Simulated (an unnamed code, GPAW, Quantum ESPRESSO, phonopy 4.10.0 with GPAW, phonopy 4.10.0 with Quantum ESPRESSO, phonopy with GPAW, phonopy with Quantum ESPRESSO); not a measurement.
**NaSrH3 (Pm-3m): converging finite-displacement phonons**

Which setting is enough for the force constants of NaSrH3 (Pm-3m)?

Program: Quantum ESPRESSO 7.5. Level of theory: DFT LDA, plane waves, GBRV ultrasoft pseudopotentials (first level). Results are calculated unless marked as measured.

Report form: the programs' logs are mostly left out.

The structure was built from a prototype and need not be the compound's stable phase.

## (1) The starting structure

Symmetry: Pm-3m, No. 221, cubic system. The conventional cell has a = 4.959 Å, b = 4.959 Å, c = 4.959 Å, α = 90.00°, β = 90.00°, γ = 90.00°. Na has 12 H at 3.51 Å nearest. Nearest to Sr lie 6 H at 2.48 Å. Nearest to H lie 2 Sr at 2.48 Å. Farther neighbours are not listed.

## (2) A first look

A cheap run with smearing and empty bands tells whether the crystal has a gap, which sets the smearing width and the k meshes later on.

This step: DFT LDA, scalar-relativistic, plane waves, PAW; PAW set soft_1 (unnamed code).

input.yaml reads:

```yaml
crystal:
  lattice:
    - [4.9588, 0.0, 0.0]
    - [0.0, 4.9588, 0.0]
    - [0.0, 0.0, 4.9588]
  atoms:
    - { symbol: Na, position: [0.0, 0.0, 0.0] }
    - { symbol: Sr, position: [0.5, 0.5, 0.5] }
    - { symbol: H, position: [0.5, 0.5, 0.0] }
    - { symbol: H, position: [0.5, 0.0, 0.5] }
    - { symbol: H, position: [0.0, 0.5, 0.5] }
kpoints:
  mp_grid: { grid: [4, 4, 4] }
hamiltonian:
  xc: lda
  pseudopotentials: { kind: paw, paw: { folder: soft_1 }, xc_functional: pbe }
scf:
  occupations: { method: gaussian, width: 0.1 }
output:
  forces: true
  stress: true
  eigenvalues: true
```

Command:

```bash
> dft run input.yaml --threads 4 --pin off --max-ram 9216MiB --backend cpu --events-out ev --progress --plain --runs-dir out
```

Elapsed: 1.1 s, on 4 threads of Arm Neoverse V1, shared host; peak memory 0.31 GiB.

Numbers from this step:

```yaml
pressure: -3.639 GPa
gap_on_the_k_mesh: 1.890 eV
volume_per_atom: 24.39 Å³
```

A gap of 1.9 eV opens on this mesh, so the crystal is taken as an insulator; the start stands at -3.6 GPa.

## (3) The level's own cell, Quantum ESPRESSO LDA

A level has its own equilibrium cell, which is sought here; levels that aren't relaxed below take the first one's cell. Plane waves with GBRV ultrasoft potentials: the basis doesn't move with the atoms and converges with the cutoff.

This step: DFT LDA, plane waves, GBRV ultrasoft pseudopotentials (Quantum ESPRESSO 7.5).

relax.py reads:

```python
import os
import numpy as np
from ase.io import read, write
from ase.calculators.espresso import Espresso, EspressoProfile
from ase.constraints import FixSymmetry
from ase.optimize import BFGS
from ase.filters import FrechetCellFilter

def calculator(label):
    return Espresso(profile=EspressoProfile(command='mpirun -n 4 pw.x -nk 4', pseudo_dir=os.path.abspath('pseudo')), directory=label,
                    pseudopotentials={'Na': 'Na.upf', 'Sr': 'Sr.upf', 'H': 'H.upf'}, kpts=(6, 6, 6),
                    input_data=dict(ecutwfc=61.0, ecutrho=366.0, occupations='smearing', smearing='gaussian', degauss=0.002, conv_thr=1e-10,
                                    mixing_beta=0.7, electron_maxstep=200, tprnfor=True, tstress=True, disk_io='none'))

atoms = read('POSCAR')
atoms.set_constraint(FixSymmetry(atoms, symprec=1e-3))
atoms.calc = calculator('relax')
opt = BFGS(FrechetCellFilter(atoms), trajectory='relax.traj')
if not opt.run(fmax=0.002, steps=80):
    raise RuntimeError('relaxation not converged')
print('cell', atoms.cell.cellpar().round(4), 'volume per atom', round(atoms.get_volume() / len(atoms), 4))
```

POSCAR reads:

```
Na Sr H 
 1.0000000000000000
     4.9588000000000001    0.0000000000000000    0.0000000000000000
     0.0000000000000000    4.9588000000000001    0.0000000000000000
     0.0000000000000000    0.0000000000000000    4.9588000000000001
 Na  Sr  H  
   1   1   3
Direct
  0.0000000000000000  0.0000000000000000  0.0000000000000000
  0.5000000000000000  0.5000000000000000  0.5000000000000000
  0.5000000000000000  0.5000000000000000  0.0000000000000000
  0.5000000000000000  0.0000000000000000  0.5000000000000000
  0.0000000000000000  0.5000000000000000  0.5000000000000000
```

Command:

```bash
> python relax.py
```

Step by step:

```tsv
step	energy less that of the first step (eV)	volume (Å³)
1	0.0000	121.94
2	-0.0131	121.36
3	-0.2664	107.63
4	-0.3490	95.46
5	-0.3497	96.33
6	-0.3497	96.25
```

```tsv
conventional cell, symmetrised	before	after	change
a (Å)	4.959	4.583	-7.6 %
b (Å)	4.959	4.583	-7.6 %
c (Å)	4.959	4.583	-7.6 %
volume (Å³/atom)	24.39	19.25	-21.1 %
```

Final coordinates:

```xyz
5
Lattice="4.5829 0.0000 0.0000 0.0000 4.5829 0.0000 0.0000 0.0000 4.5829" Properties=species:S:1:pos:R:3 pbc="T T T"
Na    0.0000    0.0000    0.0000
Sr    2.2914    2.2914    2.2914
H     2.2914    2.2914    0.0000
H     2.2914    0.0000    2.2914
H     0.0000    2.2914    2.2914
```

Numbers from this step:

- volume per atom: 19.25 Å³

The cutoff is raised for this step, since the stress converges more slowly than the forces and a low one would shrink the cell.

## (4) Displaced cells, Quantum ESPRESSO LDA (own cell)

At the zone centre all cells move alike, so single atoms of the unit cell are moved, by 0.02 Å along the few directions that symmetry leaves unlike. A plane-wave run of another program serves as the yardstick of the series.

forces.py reads:

```python
import os
import numpy as np
from ase.io import read, write
from ase.calculators.espresso import Espresso, EspressoProfile
from glob import glob

def calculator(label):
    return Espresso(profile=EspressoProfile(command='mpirun -n 4 pw.x -nk 4', pseudo_dir=os.path.abspath('pseudo')), directory=label,
                    pseudopotentials={'Na': 'Na.upf', 'Sr': 'Sr.upf', 'H': 'H.upf'}, kpts=(6, 6, 6),
                    input_data=dict(ecutwfc=45.0, ecutrho=270.0, occupations='smearing', smearing='gaussian', degauss=0.002, conv_thr=1e-10,
                                    mixing_beta=0.7, electron_maxstep=200, tprnfor=True, tstress=False, disk_io='none'))

forces = []
for name in sorted(glob('POSCAR-*')):
    atoms = read(name, format='vasp')
    atoms.calc = calculator(name.replace('POSCAR', 'disp'))
    forces.append(atoms.get_forces())
    print(name, 'energy', round(atoms.get_potential_energy(), 6), 'eV  largest force', round(float(abs(forces[-1]).max()), 5), 'eV/A', flush=True)
np.save('forces.npy', np.array(forces))
```

POSCAR reads:

```
Na Sr H 
 1.0000000000000000
     4.5828917999999979    0.0000000000000000    0.0000000000000000
     0.0000000000000000    4.5828917999999979    0.0000000000000000
     0.0000000000000000    0.0000000000000000    4.5828917999999979
 Na  Sr  H  
   1   1   3
Direct
  0.0000000000000000  0.0000000000000000  0.0000000000000000
  0.4999999999999999  0.4999999999999999  0.4999999999999999
  0.4999999999999999  0.4999999999999999  0.0000000000000000
  0.4999999999999999  0.0000000000000000  0.4999999999999999
  0.0000000000000000  0.4999999999999999  0.4999999999999999
```

displace.py reads:

```python
import phonopy
from phonopy.interface.calculator import read_crystal_structure, write_supercells_with_displacements

cell, info = read_crystal_structure('POSCAR', interface_mode='vasp')
ph = phonopy.Phonopy(cell, supercell_matrix=[1, 1, 1], primitive_matrix='P')
ph.generate_displacements(distance=0.02)
write_supercells_with_displacements('vasp', ph.supercell, ph.supercells_with_displacements)
ph.save('phonopy_disp.yaml')
print(len(ph.supercells_with_displacements), 'displaced supercells of', len(ph.supercell), 'atoms')
```

Command:

```bash
> python displace.py
> python forces.py
```

The largest force components lie between 0.017 and 0.14 eV/Å. The forces are taken at 45 Ry, well under the cutoff of the relaxation, so they carry a larger basis error.

## (5) From forces to phonons, Quantum ESPRESSO LDA (own cell)

Forces over shifts give the constants, symmetry fills in the rest, and the drift of the forces is removed so that the acoustic modes vanish at Γ.

phonons.py reads:

```python
import numpy as np
import phonopy

ph = phonopy.load('phonopy_disp.yaml', produce_fc=False, is_nac=False)
f = np.load('forces.npy')
ph.forces = f - f.mean(axis=1, keepdims=True)
ph.produce_force_constants()
ph.symmetrize_force_constants()
ph.run_qpoints([[0, 0, 0]])
print('THz', np.round(ph.qpoints.frequencies[0], 3))
ph.set_irreps([0, 0, 0], degeneracy_tolerance=0.05)
ph.show_irreps()
```

Command:

```bash
> python phonons.py
```

Worked out from the results:

| Item | Value |
| --- | --- |
| highest optical zone-centre mode (no LO-TO term) | 1290 cm⁻¹ |
| lowest optical zone-centre mode | -387.3 cm⁻¹ |

No LO-TO term; unit eigenvectors of the mass-weighted matrix. The modes at Γ (shares of kinetic energy by element, %) (negative means imaginary):

```tsv
mode	frequency (cm⁻¹)	symmetry	Na %	Sr %	H %
1	-387.3	T2u	0	0	100
2	-387.3	T2u	0	0	100
3	-387.3	T2u	0	0	100
4	-318.9	T1u	20	1	79
5	-318.9	T1u	20	1	79
6	-318.9	T1u	20	1	79
7	0.0	T1u	20	77	3
8	0.0	T1u	20	77	3
9	0.0	T1u	20	77	3
10	169.4	T1u	60	21	19
11	169.4	T1u	60	21	19
12	169.4	T1u	60	21	19
13	1290.5	T1u	0	1	99
14	1290.5	T1u	0	1	99
15	1290.5	T1u	0	1	99
```

Displacements in mode 3 (-387.3 cm⁻¹), the largest set to 1:
```
Na1  0.00  0.00  0.00
Sr2  0.00  0.00  0.00
H3   0.00  0.03  0.00
H4   0.00  0.00 -1.00
H5   0.00 -0.03  1.00
```

Displacements in mode 6 (-318.9 cm⁻¹), the largest set to 1:
```
Na1  0.00  0.01 -0.15
Sr2  0.00  0.00  0.02
H3   0.00 -0.06  0.06
H4   0.00  0.00  1.00
H5   0.00 -0.06  1.00
```

The lowest optical mode at Γ is imaginary, 387i cm⁻¹.

## (6) Displaced cells, smearing 0.1 eV

With a gap this wide the smearing should not matter, which the series tests. Plane waves don't move with the atoms and converge with the cutoff; the PAW setups add fixed atomic parts.

This step: DFT LDA, scalar-relativistic, plane waves, GPAW PAW setups (GPAW 26.7.0).

forces.py reads:

```python
import os
import numpy as np
from ase.io import read, write
from gpaw import GPAW, PW, FermiDirac
from glob import glob
from ase.parallel import parprint, world

def calculator(label):
    return GPAW(mode=PW(650), xc='LDA', kpts={'size': (6, 6, 6), 'gamma': True}, occupations=FermiDirac(0.1),
                convergence={'forces': 1e-4, 'density': 1e-7}, maxiter=200, txt=label + '.txt')

forces = []
for name in sorted(glob('POSCAR-*')):
    atoms = read(name, format='vasp')
    atoms.calc = calculator(name.replace('POSCAR', 'disp'))
    forces.append(atoms.get_forces())
    parprint(name, 'energy', round(atoms.get_potential_energy(), 6), 'eV  largest force', round(float(abs(forces[-1]).max()), 5), 'eV/A', flush=True)
if world.rank == 0:
    np.save('forces.npy', np.array(forces))
```

POSCAR is that of step 4.

displace.py is that of step 4.

Command:

```bash
> python displace.py
> mpirun -n 4 gpaw python forces.py
```

The largest force components lie between 0.017 and 0.14 eV/Å.

## (7) From forces to phonons, smearing 0.1 eV

phonons.py is that of step 5.

Command:

```bash
> python phonons.py
```

The highest optical mode goes from 1290 cm⁻¹ in the first run to 1298 cm⁻¹ in the same cell.

## (8) The two compared: Quantum ESPRESSO LDA GBRV ultrasoft 45 (own cell) and GPAW LDA 650, width 0.1 eV

Both runs label their modes, so like is set beside like.

Worked out from the results:

| Property | Result |
| --- | --- |
| root-mean-square difference | 3.99 cm⁻¹ |
| largest difference | 7.94 cm⁻¹ |

Optical modes, paired by symmetry label. Frequencies side by side, by row:

```tsv
q (reciprocal lattice)	mode	Quantum ESPRESSO LDA GBRV ultrasoft 45 (own cell) (cm⁻¹)	GPAW LDA 650, width 0.1 eV (cm⁻¹)
0 0 0	1	-387.3	-388
0 0 0	2	-387.3	-388
0 0 0	3	-387.3	-388
0 0 0	4	-318.9	-319.2
0 0 0	5	-318.9	-319.2
0 0 0	6	-318.9	-319.2
0 0 0	10	169.4	169
0 0 0	11	169.4	169
0 0 0	12	169.4	169
0 0 0	13	1290	1298
0 0 0	14	1290	1298
0 0 0	15	1290	1298
```

The largest difference on the solved modes is 7.9 cm⁻¹, 0.62 % of the first level's highest frequency, on a mode that goes from 1290 to 1298 cm⁻¹.

## (9) Displaced cells, smearing 0.02 eV

forces.py: that of step 6 with these lines changed.

```diff
@@ -8,3 +8,3 @@
 def calculator(label):
-    return GPAW(mode=PW(650), xc='LDA', kpts={'size': (6, 6, 6), 'gamma': True}, occupations=FermiDirac(0.1),
+    return GPAW(mode=PW(650), xc='LDA', kpts={'size': (6, 6, 6), 'gamma': True}, occupations=FermiDirac(0.02),
                 convergence={'forces': 1e-4, 'density': 1e-7}, maxiter=200, txt=label + '.txt')
```

POSCAR is that of step 6.

displace.py is that of step 6.

Command:

```bash
> python displace.py
> mpirun -n 4 gpaw python forces.py
```

The largest force components lie between 0.017 and 0.14 eV/Å.

## (10) From forces to phonons, smearing 0.02 eV

phonons.py is that of step 7.

Command:

```bash
> python phonons.py
```

The highest optical mode goes from 1290 cm⁻¹ in the first run to 1298 cm⁻¹ in the same cell.

## (11) Side by side: Quantum ESPRESSO LDA GBRV ultrasoft 45 (own cell) and GPAW LDA 650, width 0.02 eV

Optical modes, paired by symmetry label. Frequencies side by side, by row:

```tsv
q (reciprocal lattice)	mode	Quantum ESPRESSO LDA GBRV ultrasoft 45 (own cell) (cm⁻¹)	GPAW LDA 650, width 0.02 eV (cm⁻¹)
0 0 0	1	-387.3	-388
0 0 0	2	-387.3	-388
0 0 0	3	-387.3	-388
0 0 0	4	-318.9	-319.2
0 0 0	5	-318.9	-319.2
0 0 0	6	-318.9	-319.2
0 0 0	10	169.4	169
0 0 0	11	169.4	169
0 0 0	12	169.4	169
0 0 0	13	1290	1298
0 0 0	14	1290	1298
0 0 0	15	1290	1298
```

The largest difference on the solved modes is 7.9 cm⁻¹, 0.62 % of the first level's highest frequency, on a mode that goes from 1290 to 1298 cm⁻¹.

## (12) Forces on displaced atoms, smearing 0.05 eV

forces.py: that of step 9 with these lines changed.

```diff
@@ -8,3 +8,3 @@
 def calculator(label):
-    return GPAW(mode=PW(650), xc='LDA', kpts={'size': (6, 6, 6), 'gamma': True}, occupations=FermiDirac(0.02),
+    return GPAW(mode=PW(650), xc='LDA', kpts={'size': (6, 6, 6), 'gamma': True}, occupations=FermiDirac(0.05),
                 convergence={'forces': 1e-4, 'density': 1e-7}, maxiter=200, txt=label + '.txt')
```

POSCAR is that of step 9.

displace.py is that of step 9.

Command:

```bash
> python displace.py
> mpirun -n 4 gpaw python forces.py
```

The largest force components lie between 0.017 and 0.14 eV/Å.

## (13) From forces to phonons, smearing 0.05 eV

phonons.py is that of step 10.

Command:

```bash
> python phonons.py
```

The highest optical mode goes from 1290 cm⁻¹ in the first run to 1298 cm⁻¹ in the same cell.

## (14) Side by side: Quantum ESPRESSO LDA GBRV ultrasoft 45 (own cell) and GPAW LDA 650, width 0.05 eV

Optical modes, paired by symmetry label. Frequencies side by side, by row:

```tsv
q (reciprocal lattice)	mode	Quantum ESPRESSO LDA GBRV ultrasoft 45 (own cell) (cm⁻¹)	GPAW LDA 650, width 0.05 eV (cm⁻¹)
0 0 0	1	-387.3	-388
0 0 0	2	-387.3	-388
0 0 0	3	-387.3	-388
0 0 0	4	-318.9	-319.2
0 0 0	5	-318.9	-319.2
0 0 0	6	-318.9	-319.2
0 0 0	10	169.4	169
0 0 0	11	169.4	169
0 0 0	12	169.4	169
0 0 0	13	1290	1298
0 0 0	14	1290	1298
0 0 0	15	1290	1298
```

The largest difference on the solved modes is 7.9 cm⁻¹, 0.62 % of the first level's highest frequency, on a mode that goes from 1290 to 1298 cm⁻¹.

## (15) Displaced cells, smearing 0.2 eV

forces.py: that of step 12 with these lines changed.

```diff
@@ -8,3 +8,3 @@
 def calculator(label):
-    return GPAW(mode=PW(650), xc='LDA', kpts={'size': (6, 6, 6), 'gamma': True}, occupations=FermiDirac(0.05),
+    return GPAW(mode=PW(650), xc='LDA', kpts={'size': (6, 6, 6), 'gamma': True}, occupations=FermiDirac(0.2),
                 convergence={'forces': 1e-4, 'density': 1e-7}, maxiter=200, txt=label + '.txt')
```

POSCAR is that of step 12.

displace.py is that of step 12.

Command:

```bash
> python displace.py
> mpirun -n 4 gpaw python forces.py
```

The largest force components lie between 0.017 and 0.14 eV/Å.

## (16) Force constants by phonopy, smearing 0.2 eV

phonons.py is that of step 13.

Command:

```bash
> python phonons.py
```

The highest optical mode goes from 1290 cm⁻¹ in the first run to 1298 cm⁻¹ in the same cell.

## (17) Side by side: Quantum ESPRESSO LDA GBRV ultrasoft 45 (own cell) and GPAW LDA 650, width 0.2 eV

Numbers from this step:

```
root-mean-square difference : 3.88 cm⁻¹
largest difference          : 7.74 cm⁻¹
```

Optical modes, paired by symmetry label. Frequencies side by side, by row:

```tsv
q (reciprocal lattice)	mode	Quantum ESPRESSO LDA GBRV ultrasoft 45 (own cell) (cm⁻¹)	GPAW LDA 650, width 0.2 eV (cm⁻¹)
0 0 0	1	-387.3	-387.5
0 0 0	2	-387.3	-387.5
0 0 0	3	-387.3	-387.5
0 0 0	4	-318.9	-318.6
0 0 0	5	-318.9	-318.6
0 0 0	6	-318.9	-318.6
0 0 0	10	169.4	169.1
0 0 0	11	169.4	169.1
0 0 0	12	169.4	169.1
0 0 0	13	1290	1298
0 0 0	14	1290	1298
0 0 0	15	1290	1298
```

The largest difference on the solved modes is 7.7 cm⁻¹, 0.60 % of the first level's highest frequency, on a mode that goes from 1290 to 1298 cm⁻¹.

## (18) Forces on displaced atoms, smearing 0.4 eV

forces.py: that of step 15 with these lines changed.

```diff
@@ -8,3 +8,3 @@
 def calculator(label):
-    return GPAW(mode=PW(650), xc='LDA', kpts={'size': (6, 6, 6), 'gamma': True}, occupations=FermiDirac(0.2),
+    return GPAW(mode=PW(650), xc='LDA', kpts={'size': (6, 6, 6), 'gamma': True}, occupations=FermiDirac(0.4),
                 convergence={'forces': 1e-4, 'density': 1e-7}, maxiter=200, txt=label + '.txt')
```

POSCAR is that of step 15.

displace.py is that of step 15.

Command:

```bash
> python displace.py
> mpirun -n 4 gpaw python forces.py
```

The largest force components lie between 0.017 and 0.14 eV/Å.

## (19) Force constants by phonopy, smearing 0.4 eV

phonons.py is that of step 16.

Command:

```bash
> python phonons.py
```

The highest optical mode goes from 1290 cm⁻¹ in the first run to 1294 cm⁻¹ in the same cell.

## (20) The two compared: Quantum ESPRESSO LDA GBRV ultrasoft 45 (own cell) and GPAW LDA 650, width 0.4 eV

Worked out from the results:

```
root-mean-square difference : 4.14 cm⁻¹
largest difference          : 4.95 cm⁻¹
```

Optical modes, paired by symmetry label. Frequencies side by side, by row:

```tsv
q (reciprocal lattice)	mode	Quantum ESPRESSO LDA GBRV ultrasoft 45 (own cell) (cm⁻¹)	GPAW LDA 650, width 0.4 eV (cm⁻¹)
0 0 0	1	-387.3	-382.4
0 0 0	2	-387.3	-382.4
0 0 0	3	-387.3	-382.4
0 0 0	4	-318.9	-315
0 0 0	5	-318.9	-315
0 0 0	6	-318.9	-315
0 0 0	10	169.4	165.2
0 0 0	11	169.4	165.2
0 0 0	12	169.4	165.2
0 0 0	13	1290	1294
0 0 0	14	1290	1294
0 0 0	15	1290	1294
```

The largest difference on the solved modes is 5.0 cm⁻¹, 0.38 % of the first level's highest frequency, on a mode that goes from 387i to 382i cm⁻¹.

## (21) The ladder

Results are set side by side.

Optical modes at the zone centre, no LO-TO term. Levels:

```tsv
level	volume (Å³/atom)	highest (cm⁻¹)	median (cm⁻¹)	lowest optical (cm⁻¹)	imaginary modes
Quantum ESPRESSO LDA GBRV ultrasoft 45 (own cell)	19.25	1290	-74.8	-387.3	6
GPAW LDA 650, width 0.1 eV	19.25	1298	-75.1	-388	6
GPAW LDA 650, width 0.02 eV	19.25	1298	-75.1	-388	6
GPAW LDA 650, width 0.05 eV	19.25	1298	-75.1	-388	6
GPAW LDA 650, width 0.2 eV	19.25	1298	-74.8	-387.5	6
GPAW LDA 650, width 0.4 eV	19.25	1294	-74.9	-382.4	6
```

The highest mode spans 1290.5 to 1298.4 cm⁻¹ over the rows.

## (22) Results

| Property | Result |
| --- | --- |
| space group after relaxation | Pm-3m |
| highest and lowest optical mode, Quantum ESPRESSO LDA GBRV ultrasoft 45 (own cell) | 1290 and -387 cm⁻¹ |
| highest and lowest optical mode, GPAW LDA 650, width 0.1 eV | 1298 and -388 cm⁻¹ |
| highest and lowest optical mode, GPAW LDA 650, width 0.02 eV | 1298 and -388 cm⁻¹ |
| highest and lowest optical mode, GPAW LDA 650, width 0.05 eV | 1298 and -388 cm⁻¹ |
| highest and lowest optical mode, GPAW LDA 650, width 0.2 eV | 1298 and -388 cm⁻¹ |
| highest and lowest optical mode, GPAW LDA 650, width 0.4 eV | 1294 and -382 cm⁻¹ |
| highest optical zone-centre mode (no LO-TO term) (first level) | 1290 cm⁻¹ |

Beside width 0.1 eV, width 0.02 eV, width 0.05 eV, width 0.2 eV and width 0.4 eV hold all modes within the tolerance of 13 cm⁻¹, so every setting tried is enough at that level. Against the plane-wave reference width 0.1 eV misses by 0.31 % of its highest frequency (root mean square), an offset that the series doesn't resolve (program, basis, potentials). With Quantum ESPRESSO LDA the optical modes of NaSrH3 at the zone centre run from 387i to 1290 cm⁻¹, so the structure is a saddle point at this level. Without the LO-TO term the highest polar mode is the transverse one. Every level has imaginary modes at the zone centre, so this structure is a saddle point. All members share one cell. These are harmonic frequencies at zero temperature: anharmonic shifts and linewidths and thermal expansion are left out. The unnamed code's run uses PAW files made for PBE under another functional. The structure is a hypothetical one, built on a prototype.

[Host names and launcher messages were left out of these logs when they were recorded.]

[Logs are printed without paths, hosts, clocks, repeated set-up lines and the standing remarks that a program may print on its own settings, such as how far it seeks lower states.]

[Hosts, paths, dates, database ids (printed as entryN), source tags and the programs' standing remarks are cut or masked in the printed files.]
